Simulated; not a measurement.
# H on Al(100): change of the work function, part 3 of 4

Aim: the work function of Al(100) at several coverages of H (hollow site), and the dipole that each adsorbate carries.

Plane-wave DFT, PBE, built-in PAW.

So far, work function, upper face (eV): step 2 (the clean slab) 4.29; step 3 (37 atoms, coverage 0.111 ML, cell 3x3) 4.27.

## 4. The covered slab, k-mesh 6×6×1, coverage 0.25 ML

System of this step: Al16H (H/Al(100)). The cell holds 17 atoms: 16 Al and 1 H. Its edges and angles: a = 5.728 Å, b = 5.728 Å, c = 24.686 Å, α = 90.0°, β = 90.0°, γ = 90.0°. Vacuum lies along c.

Another coverage, to see how the dipoles act on each other as their distance changes.

File input.yaml:

```yaml
crystal:
  lattice:
    - [5.7275649276, 0.0, 0.0]
    - [0.0, 5.7275649276, 0.0]
    - [0.0, 0.0, 24.6858901531]
  atoms:
    - { symbol: Al, position: [0.25, 0.25, 0.364580736] }
    - { symbol: Al, position: [0.0, 0.0, 0.4466114015] }
    - { symbol: Al, position: [0.25, 0.25, 0.5280073845] }
    - { symbol: Al, position: [0.0, 0.0, 0.6111138816] }
    - { symbol: Al, position: [0.25, 0.75, 0.364580736] }
    - { symbol: Al, position: [0.0, 0.5, 0.4466114015] }
    - { symbol: Al, position: [0.25, 0.75, 0.5280073845] }
    - { symbol: Al, position: [0.0, 0.5, 0.6111138816] }
    - { symbol: Al, position: [0.75, 0.25, 0.364580736] }
    - { symbol: Al, position: [0.5, 0.0, 0.4466114015] }
    - { symbol: Al, position: [0.75, 0.25, 0.5280073845] }
    - { symbol: Al, position: [0.5, 0.0, 0.6111138816] }
    - { symbol: Al, position: [0.75, 0.75, 0.364580736] }
    - { symbol: Al, position: [0.5, 0.5, 0.4466114015] }
    - { symbol: Al, position: [0.75, 0.75, 0.5280073845] }
    - { symbol: Al, position: [0.5, 0.5, 0.6111138816] }
    - { symbol: H, position: [0.25, 0.25, 0.635419264] }
kpoints:
  mp_grid: { grid: [6, 6, 1] }
hamiltonian:
  xc: pbe
scf:
  occupations: { method: fermi_dirac, width: 0.1 }
  convergence: { dr2_threshold: 1.0e-08 }
efield:
  axis: 3
  dipole_correction: true
  ramp_position: 0.97
  ramp_width: 0.06
relax:
  f_tol: 0.02
  max_steps: 60
  constraints: [{ sites: [0, 1, 4, 5, 8, 9, 12, 13] }]
output:
  dos: { projected: true, e_range: [-8, 4] }
  write_potential: true
  write_density: true
  volumetric_format: npy
  elf: true
```

On the command line:

```
> dft run input.yaml --threads 2 --pin off --max-ram 4096MiB --backend cpu --events-out ev --progress --plain --runs-dir out
```

Numbers of over 12 decimals in the logs are rounded to 6 here.

The log of the run:

```text
[...]
Crystal: 17 atoms, lattice volume = 809.821 Å³
Basis set: ecut = 420 eV, 15927 PW (Γ), exchange–correlation on 80×80×360 points (8 copies of the dense FFT grid, shifted against one another)
Bands: 42, of which v1, the nominal top of the filled ones, is band 25 counted from 1 (24 counted from 0)
Symmetry: 8 space group operations
[...]
k-points: 10 of 36
[...]
SCF iter   1: F=—  HF=-8611.677397 eV  |F-HF|=—  |Δ(HF+E_count)|=         —  Δρ=1.60e-3  dr2=2.42e-1  ethr=1.77e-3  p=0.003 e·Å  D=5.59e-4 V/Å  ΔV_dip=-0.01 eV  dr2_dipole=4.89e-4  V_vac-E_F(+/−)=4.20/4.21 eV  ⟨swp⟩=11.6  Hψ=2760  notcnv=0  defer=2
[...]
SCF iter   7: F=-8611.658089 eV  HF=-8611.658089 eV  |F-HF|=2.83e-8  |Δ(HF+E_count)|=   2.06e-7  Δρ=7.52e-7  dr2=9.85e-9  ethr=2.04e-11  p=0.025 e·Å  D=5.51e-3 V/Å  ΔV_dip=-0.14 eV  dr2_dipole=3.47e-10  V_vac-E_F(+/−)=4.19/4.32 eV  ⟨swp⟩=17.6  Hψ=3166  notcnv=0
SCF 1 converged in 7 iterations: F = -8611.658089 eV  dr2 = 9.85e-9
[...]
relax step   1: F+E_penalty+E_count = -8611.65808863 eV  Δ(F+E_penalty+E_count) = +0.000e0 eV  max|allowed force component| = 2.269e-1 eV/Å  Δτ_max = 0.0000 Å  (7 SCF iters, accepted)
[...]
SCF iter   7: F=-8611.674333 eV  HF=-8611.674333 eV  |F-HF|=1.59e-8  |Δ(HF+E_count)|=   9.64e-8  Δρ=3.37e-7  dr2=1.42e-9  ethr=2.04e-11  p=0.019 e·Å  D=4.16e-3 V/Å  ΔV_dip=-0.10 eV  dr2_dipole=3.45e-11  V_vac-E_F(+/−)=4.21/4.32 eV  ⟨swp⟩=15.7  Hψ=3080  notcnv=0
SCF 2 converged in 7 iterations: F = -8611.674333 eV  dr2 = 1.42e-9
relax step   2: F+E_penalty+E_count = -8611.67433336 eV  Δ(F+E_penalty+E_count) = -1.624e-2 eV  max|allowed force component| = 1.124e-1 eV/Å  Δτ_max = 0.1945 Å  (7 SCF iters, accepted)
SCF iter   1: F=—  HF=-8611.678063 eV  |F-HF|=—  |Δ(HF+E_count)|=         —  Δρ=5.12e-4  dr2=3.11e-3  ethr=5.83e-5  p=0.019 e·Å  D=4.16e-3 V/Å  ΔV_dip=-0.10 eV  dr2_dipole=1.89e-5  V_vac-E_F(+/−)=4.21/4.31 eV  ⟨swp⟩=2.1  Hψ=987  notcnv=0  defer=11
[...]
SCF iter   7: F=-8611.678218 eV  HF=-8611.678218 eV  |F-HF|=2.25e-9  |Δ(HF+E_count)|=   2.38e-8  Δρ=1.52e-7  dr2=2.97e-10  ethr=2.04e-11  p=0.021 e·Å  D=4.80e-3 V/Å  ΔV_dip=-0.12 eV  dr2_dipole=7.03e-15  V_vac-E_F(+/−)=4.20/4.32 eV  ⟨swp⟩=13.0  Hψ=2772  notcnv=0
SCF 3 converged in 7 iterations: F = -8611.678218 eV  dr2 = 2.97e-10
relax step   3: F+E_penalty+E_count = -8611.67821756 eV  Δ(F+E_penalty+E_count) = -3.884e-3 eV  max|allowed force component| = 1.373e-2 eV/Å  Δτ_max = 0.0639 Å  (7 SCF iters, accepted)
[...]
the band table was solved once a step of the walk had ended and its energy, with any forces and stress, was formed, with the checks that follow a solve (2552 applications of the Hamiltonian). They found nothing against the state; the energy, forces and stress were not computed again (output.eigenvalues in the input reference)
SCF converged after 7 iterations
Free energy (F): -8611.678218 eV
[...]
Internal energy: -8611.446162 eV  (E = F + TS)
E sigma→0 (E₀):  -8611.562190 eV
Entropy (-TS):   -0.232055 eV (-13.650 meV/atom)
Fermi energy:    -0.198791 eV
Dipole field:    D = 0.004801 V/Å  (p = 0.021485 e·Å, saw-weighted, corrected)
Work function:   Φ+ = 4.2003 eV   Φ− = 4.3188 eV
[...]
--- Forces (eV/Å), atoms counted from 1 ---
  atom   1  Al    -0.00000000     0.00000000    -0.08561605
  atom   2  Al     0.00512154     0.00512154     0.05059645
  atom   3  Al     0.00000000     0.00000000    -0.00619458
  atom   4  Al    -0.00076804    -0.00076804    -0.00181598
  atom   5  Al     0.00000000     0.00000000    -0.03527326
  atom   6  Al     0.00512154    -0.00512154     0.05059645
  atom   7  Al    -0.00000000     0.00000000     0.01372717
  atom   8  Al    -0.00076804     0.00076804    -0.00181598
  atom   9  Al    -0.00000000     0.00000000    -0.03527326
  atom  10  Al    -0.00512154     0.00512154     0.05059645
  atom  11  Al     0.00000000     0.00000000     0.01372717
  atom  12  Al     0.00076804    -0.00076804    -0.00181598
  atom  13  Al     0.00000000     0.00000000    -0.06330003
  atom  14  Al    -0.00512154    -0.00512154     0.05059645
  atom  15  Al    -0.00000000     0.00000000    -0.00881488
  atom  16  Al     0.00076804     0.00076804    -0.00181598
  atom  17  H      0.00000000     0.00000000     0.01189580
  max |Σ_I F_I| component: 3.17e-8 eV/Å
--- Band table (eV; the first three rows and the last of 10) ---
  k-point 0: bands = [... 21 lower, -1.3995, -1.3025, -1.0931, -0.2566, -0.2566, -0.1977, 0.0265, 0.0897, ... 13 higher]
  k-point 1: bands = [... 21 lower, -1.5415, -0.5904, -0.2924, -0.2912, -0.2207, -0.1446, -0.1018, 0.4968, ... 13 higher]
  k-point 2: bands = [... 21 lower, -1.2957, -1.1770, -0.5852, -0.0852, 0.2087, 0.3065, 1.0855, 1.1553, ... 13 higher]
  k-point 9: bands = [... 21 lower, -0.1425, -0.1425, -0.0986, 0.6540, 0.6540, 0.6718, 0.6903, 0.7578, ... 13 higher]
--- Relaxed structure (3 steps of the walk, 3 accepted, 0 SCFs on fresh bases) ---
  F+E_penalty+E_count = -8611.67821756 eV   max|allowed force component| = 1.373e-2 eV/Å
  atoms:
    - { symbol: Al, position: [0.25, 0.25, 0.364581] }
    - { symbol: Al, position: [0.0, 0.0, 0.446611] }
    - { symbol: Al, position: [0.25, 0.25, 0.527039] }
    - { symbol: Al, position: [-0.000106568, -0.000106568, 0.611555] }
    - { symbol: Al, position: [0.25, 0.75, 0.364581] }
    - { symbol: Al, position: [0.0, 0.5, 0.446611] }
    - { symbol: Al, position: [0.25, 0.75, 0.528789] }
    - { symbol: Al, position: [-0.000106568, 0.500107, 0.611555] }
    - { symbol: Al, position: [0.75, 0.25, 0.364581] }
    - { symbol: Al, position: [0.5, 0.0, 0.446611] }
    - { symbol: Al, position: [0.75, 0.25, 0.528789] }
    - { symbol: Al, position: [0.500107, -0.000106568, 0.611555] }
    - { symbol: Al, position: [0.75, 0.75, 0.364581] }
    - { symbol: Al, position: [0.5, 0.5, 0.446611] }
    - { symbol: Al, position: [0.75, 0.75, 0.527623] }
    - { symbol: Al, position: [0.500107, 0.500107, 0.611555] }
    - { symbol: H, position: [0.25, 0.25, 0.640710] }
```

The job ended after 47 s (2 threads of Arm Neoverse V1, shared host; peak memory 0.93 GiB; 92 s of CPU time).

Step by step:

```
step  energy less that of the first step (eV)  largest force component (eV/Å)
   1                                   0.0000                          0.2269
   2                                  -0.0162                          0.1124
   3                                  -0.0201                          0.0137
```

Forces are held to the 8 operations that the run works with; a distortion that breaks them can't arise in this run.

The atoms that moved most (Å):

```csv
atom,dx,dy,dz,length
H17,0.000,0.000,0.131,0.131
Al3,0.000,0.000,-0.024,0.024
Al11,0.000,0.000,0.019,0.019
Al7,0.000,0.000,0.019,0.019
Al12,0.001,-0.001,0.011,0.011
Al16,0.001,0.001,0.011,0.011
Al4,-0.001,-0.001,0.011,0.011
Al8,-0.001,0.001,0.011,0.011
```

Final coordinates:

```cif
data_structure
_symmetry_space_group_name_H-M 'P 1'
_symmetry_Int_Tables_number 1
_cell_length_a 5.7276
_cell_length_b 5.7276
_cell_length_c 24.6859
_cell_angle_alpha 90.000
_cell_angle_beta 90.000
_cell_angle_gamma 90.000
_cell_volume 809.82
loop_
_atom_site_label
_atom_site_type_symbol
_atom_site_fract_x
_atom_site_fract_y
_atom_site_fract_z
_atom_site_occupancy
Al1 Al 0.25000 0.25000 0.36458 1
Al2 Al 0.00000 0.00000 0.44661 1
Al3 Al 0.25000 0.25000 0.52704 1
Al4 Al 0.99989 0.99989 0.61155 1
Al5 Al 0.25000 0.75000 0.36458 1
Al6 Al 0.00000 0.50000 0.44661 1
Al7 Al 0.25000 0.75000 0.52879 1
Al8 Al 0.99989 0.50011 0.61155 1
Al9 Al 0.75000 0.25000 0.36458 1
Al10 Al 0.50000 0.00000 0.44661 1
Al11 Al 0.75000 0.25000 0.52879 1
Al12 Al 0.50011 0.99989 0.61155 1
Al13 Al 0.75000 0.75000 0.36458 1
Al14 Al 0.50000 0.50000 0.44661 1
Al15 Al 0.75000 0.75000 0.52762 1
Al16 Al 0.50011 0.50011 0.61155 1
H17 H 0.25000 0.25000 0.64071 1
```

This step gave:

```
energy at zero smearing        : -8611.5622 eV
work function, upper face      : 4.200 eV
work function, lower face      : 4.319 eV
dipole along the normal        : 0.02149 e·Å
step between the vacuum levels : -0.1185 eV
```

The density of states has structure finer than the step of the table below, so its rows give means over 0.25 eV, whole bins alone (the curve runs from -8 to 1.98 eV). Peaks (eV: height): -2.230: 11.0, 0.360: 12.0, 0.510: 13.9, 0.840: 11.6, 0.900: 11.2, 1.320: 11.2, 1.560: 14.8.

The density of states by energy, zero at the Fermi level; means over each step:

| energy (eV) | density of states (states/eV a cell) |
| --- | --- |
| -7.75 | 2.69 |
| -7.50 | 4.52 |
| -7.25 | 3.17 |
| -7.00 | 3.89 |
| -6.75 | 4.39 |
| -6.50 | 3.47 |
| -6.25 | 4.27 |
| -6.00 | 5.47 |
| -5.75 | 3.84 |
| -5.50 | 3.98 |
| -5.25 | 4.97 |
| -5.00 | 3.37 |
| -4.75 | 4.62 |
| -4.50 | 6.76 |
| -4.25 | 5.76 |
| -4.00 | 5.76 |
| -3.75 | 4.41 |
| -3.50 | 3.66 |
| -3.25 | 6.42 |
| -3.00 | 8.51 |
| -2.75 | 5.84 |
| -2.50 | 5.57 |
| -2.25 | 7.32 |
| -2.00 | 5.58 |
| -1.75 | 5.33 |
| -1.50 | 7.80 |
| -1.25 | 6.83 |
| -1.00 | 7.80 |
| -0.75 | 8.53 |
| -0.50 | 7.38 |
| -0.25 | 6.72 |
| 0.00 | 5.34 |
| 0.25 | 7.42 |
| 0.50 | 8.30 |
| 0.75 | 8.55 |
| 1.00 | 6.20 |
| 1.25 | 9.82 |
| 1.50 | 10.4 |
| 1.75 | 6.36 |

Projected DOS per atom over height of the atomic layer and energy from the Fermi level. Layers: Al4 Al4 Al4 Al4 H from below.

Ten even steps from '_' (0.056 states/eV) to '@' (0.598 states/eV), each cell a mean:
```
**++++**..
@@@@@@%%..
%%====%%__
@@++++@@__
**====**__
##****##__
@@****@@__
@@==++@@__
**====++__
##******..
********__
**++++**..
==------__
++++++==..
++****++..
--------..
------::..
--++++--__
::----::__
::====::::
::==--::::
..::::::__
```
Columns: height of the atomic layer (Å) from 9 to 15.8 (not evenly spaced); rows upwards: energy from the Fermi level (eV) from -7.96 to 1.95.

ELF in the ca plane at fractional y = 0.250, with atoms of Al and H within 0.2 Å of it. It is the smooth field of the valence electrons, not physical close to the nuclei.

Ten even steps from '0' (0.00) to '9' (0.99), each cell a mean:
```
46777765555555666666666542100000000000000000
57875555544456544665555432100000000000000000
78731134433345200254333321100000000000000000
78624214322244111144222221000000000000000000
68731134433345200254333321100000000000000000
57875555544456544665555432100000000000000000
46777765555555666666666542100000000000000000
35777665666555566665555542100000000000000000
56777665555556655665445654200000000000000000
67752245433455312554237887410000000000000000
78722124322344111243149999620000000000000000
78722124322344111243149999620000000000000000
67752245433455312554237887410000000000000000
56787665555556656665445653200000000000000000
35777665666555566666565542100000000000000000
```
Columns run along c (16.0 Å, from fractional 0.30 to 0.95 of the cell), rows up along a (5.7 Å). Atoms in or near the plane, at fractional coordinates: Al at (0.36, 0.25), Al at (0.53, 0.25), Al at (0.36, 0.75), Al at (0.53, 0.75), H at (0.64, 0.25).

Electrostatic potential energy in the ca plane at fractional y = 0.250, with atoms of Al and H within 0.2 Å of it. With pseudopotentials it is smooth inside the atoms' cores, unlike the true potential.

Ten even steps from '0' (-18 eV) to '9' (4 eV), each cell a mean:
```
99876678877788766788877899999999999999999999
98620147888886300368888899999999999999999999
87202105788873022047899999999999999999999999
86115403789872055027899999999999999999999999
87202105788873022047899999999999999999999999
98621147888886311368888899999999999999999999
99876678877788766788877899999999999999999999
99877788877788777888777899999999999999999999
98753467887887533578878899999999999999999999
97400016888874000158887679999999999999999999
86114304789872144037884028999999999999999999
86114304789872144037884028999999999999999999
97400016888874000158887679999999999999999999
98753467887887533678878899999999999999999999
99877788877788777888777899999999999999999999
```
Columns run along c (16.0 Å, from fractional 0.30 to 0.95 of the cell; values clipped at the 3rd and 97th percentile), rows up along a (5.7 Å). Atoms in or near the plane, at fractional coordinates: Al at (0.36, 0.25), Al at (0.53, 0.25), Al at (0.36, 0.75), Al at (0.53, 0.75), H at (0.64, 0.25).

Valence density in the ca plane at fractional y = 0.250, with atoms of Al and H within 0.2 Å of it. It is the smooth field of the valence electrons, not physical close to the nuclei.

Values in units of 1e-1 e/Å³, 8 rows by 16 columns, each cell a mean:
```
0.8 1.9 2.0 1.8 1.8 2.0 2.0 1.8 1.1 0.3 0.0 0.0 0.0 0.0 0.0 0.0
1.0 1.1 1.6 1.4 1.6 1.2 1.6 1.3 0.7 0.2 0.0 0.0 0.0 0.0 0.0 0.0
0.9 1.3 1.7 1.4 1.7 1.4 1.7 1.4 0.8 0.2 0.0 0.0 0.0 0.0 0.0 0.0
0.7 1.9 2.0 1.9 1.9 2.0 2.0 1.9 1.3 0.3 0.0 0.0 0.0 0.0 0.0 0.0
0.8 1.9 2.0 1.8 1.9 2.0 2.0 1.8 1.9 0.5 0.0 0.0 0.0 0.0 0.0 0.0
1.0 1.1 1.6 1.3 1.7 1.1 1.6 1.7 6.4 1.0 0.0 0.0 0.0 0.0 0.0 0.0
1.0 1.3 1.8 1.4 1.8 1.4 1.7 1.7 4.5 0.9 0.0 0.0 0.0 0.0 0.0 0.0
0.7 1.9 2.0 1.9 1.9 2.0 2.0 1.9 1.6 0.4 0.0 0.0 0.0 0.0 0.0 0.0
```
Columns run along c (16.0 Å, from fractional 0.30 to 0.95 of the cell), rows up along a (5.7 Å). Atoms in or near the plane, at fractional coordinates: Al at (0.36, 0.25), Al at (0.53, 0.25), Al at (0.36, 0.75), Al at (0.53, 0.75), H at (0.64, 0.25).

The relaxation took 3 steps and lowered the energy by 0.020 eV; the largest force on the free atoms ends at 0.014 eV/Å.

By hand: a sheet of dipoles makes a step −p/(ε₀A) in the electron's potential. With e/ε₀ = 180.95 V·Å, p = 0.02149 e·Å and A = 32.80 Å², that is −180.95 × (0.02149) / 32.80 = -0.119 eV, and the two vacuum levels of the run differ by -0.119 eV.

The covered face has 4.20 eV, -0.09 eV against the clean one; the bare back face has moved by +0.02 eV, a measure of how thin the slab is.

## 5. Adsorbate added, k-mesh 6×6×1, coverage 0.5 ML

System of this step: Al8H (H/Al(100)). The cell holds 18 atoms: 16 Al and 2 H. Its edges and angles: a = 5.728 Å, b = 5.728 Å, c = 24.686 Å, α = 90.0°, β = 90.0°, γ = 90.0°. Vacuum lies along c.

Another coverage, to see how the dipoles act on each other as their distance changes.

Edit input.yaml of step 4 so:

```diff
@@ -23,2 +23,3 @@
     - { symbol: H, position: [0.25, 0.25, 0.635419264] }
+    - { symbol: H, position: [0.75, 0.75, 0.635419264] }
 kpoints:
```

The log of the run:

```text
[...]
Crystal: 18 atoms, lattice volume = 809.821 Å³
Basis set: ecut = 420 eV, 15927 PW (Γ), exchange–correlation on 80×80×360 points (8 copies of the dense FFT grid, shifted against one another)
Bands: 43, of which v1, the nominal top of the filled ones, is band 25 counted from 1 (24 counted from 0)
Symmetry: 16 space group operations
[...]
- { symbol: Al, position: [0.25, 0.75, 0.529118] }
    - { symbol: Al, position: [0, 0.5, 0.610925] }
[...]
- { symbol: Al, position: [0.75, 0.75, 0.364581] }
    - { symbol: Al, position: [0.5, 0.5, 0.446611] }
    - { symbol: Al, position: [0.75, 0.75, 0.526568] }
    - { symbol: Al, position: [0.5, 0.5, 0.610925] }
    - { symbol: H, position: [0.25, 0.25, 0.640081] }
    - { symbol: H, position: [0.75, 0.75, 0.640081] }
[key lines of the parts left out:]
SCF converged after 7 iterations
Free energy (F): -8627.046182 eV
Fermi energy:    -0.136191 eV
Dipole field:    D = 0.009628 V/Å  (p = 0.043088 e·Å, saw-weighted, corrected)
Work function:   Φ+ = 4.0802 eV   Φ− = 4.3179 eV
```

It took 51 s on 2 threads; peak memory 0.94 GiB; 99 s of CPU time.

Step by step:

```csv
step,energy less that of the first step (eV),largest force component (eV/Å)
1,0.0000,0.2155
2,-0.0304,0.1270
3,-0.0398,0.0193
```

Forces are held to the 16 operations that the run works with; a distortion that breaks them can't arise in this run.

The atoms that moved most (Å):

```
atom     dx     dy      dz  length
 H18  0.000  0.000   0.115   0.115
 H17  0.000  0.000   0.115   0.115
 Al3  0.000  0.000  -0.036   0.036
Al15  0.000  0.000  -0.036   0.036
Al11  0.000  0.000   0.027   0.027
 Al7  0.000  0.000   0.027   0.027
```

The relaxed structure:

```xyz
18
Lattice="5.7276 0.0000 0.0000 0.0000 5.7276 0.0000 0.0000 0.0000 24.6859" Properties=species:S:1:pos:R:3
Al    1.4319    1.4319    9.0000
Al    0.0000    0.0000   11.0250
Al    1.4319    1.4319   12.9988
Al    0.0000    0.0000   15.0812
Al    1.4319    4.2957    9.0000
Al    0.0000    2.8638   11.0250
Al    1.4319    4.2957   13.0618
Al    0.0000    2.8638   15.0812
Al    4.2957    1.4319    9.0000
Al    2.8638    0.0000   11.0250
Al    4.2957    1.4319   13.0618
Al    2.8638    0.0000   15.0812
Al    4.2957    4.2957    9.0000
Al    2.8638    2.8638   11.0250
Al    4.2957    4.2957   12.9988
Al    2.8638    2.8638   15.0812
H     1.4319    1.4319   15.8010
H     4.2957    4.2957   15.8010
```

[end of part 3 of 4]

[Logs are printed without paths, hosts, clocks, repeated set-up lines and the standing remarks that a program may print on its own settings, such as how far it seeks lower states.]

[Hosts, paths, dates, database ids (printed as entryN), source tags and the programs' standing remarks are cut or masked in the printed files.]

[Maps of the electrostatic potential energy from the program leave out the sawtooth potential of an applied field or a dipole correction, so their vacuum need not be flat; planar profiles and work functions include it.]

[The density of states shown here was stored with 400 of the rows of the run's finer table, so its peaks can read low, often by over a quarter, or be missed, and its means over a window can be off by a tenth or more.]
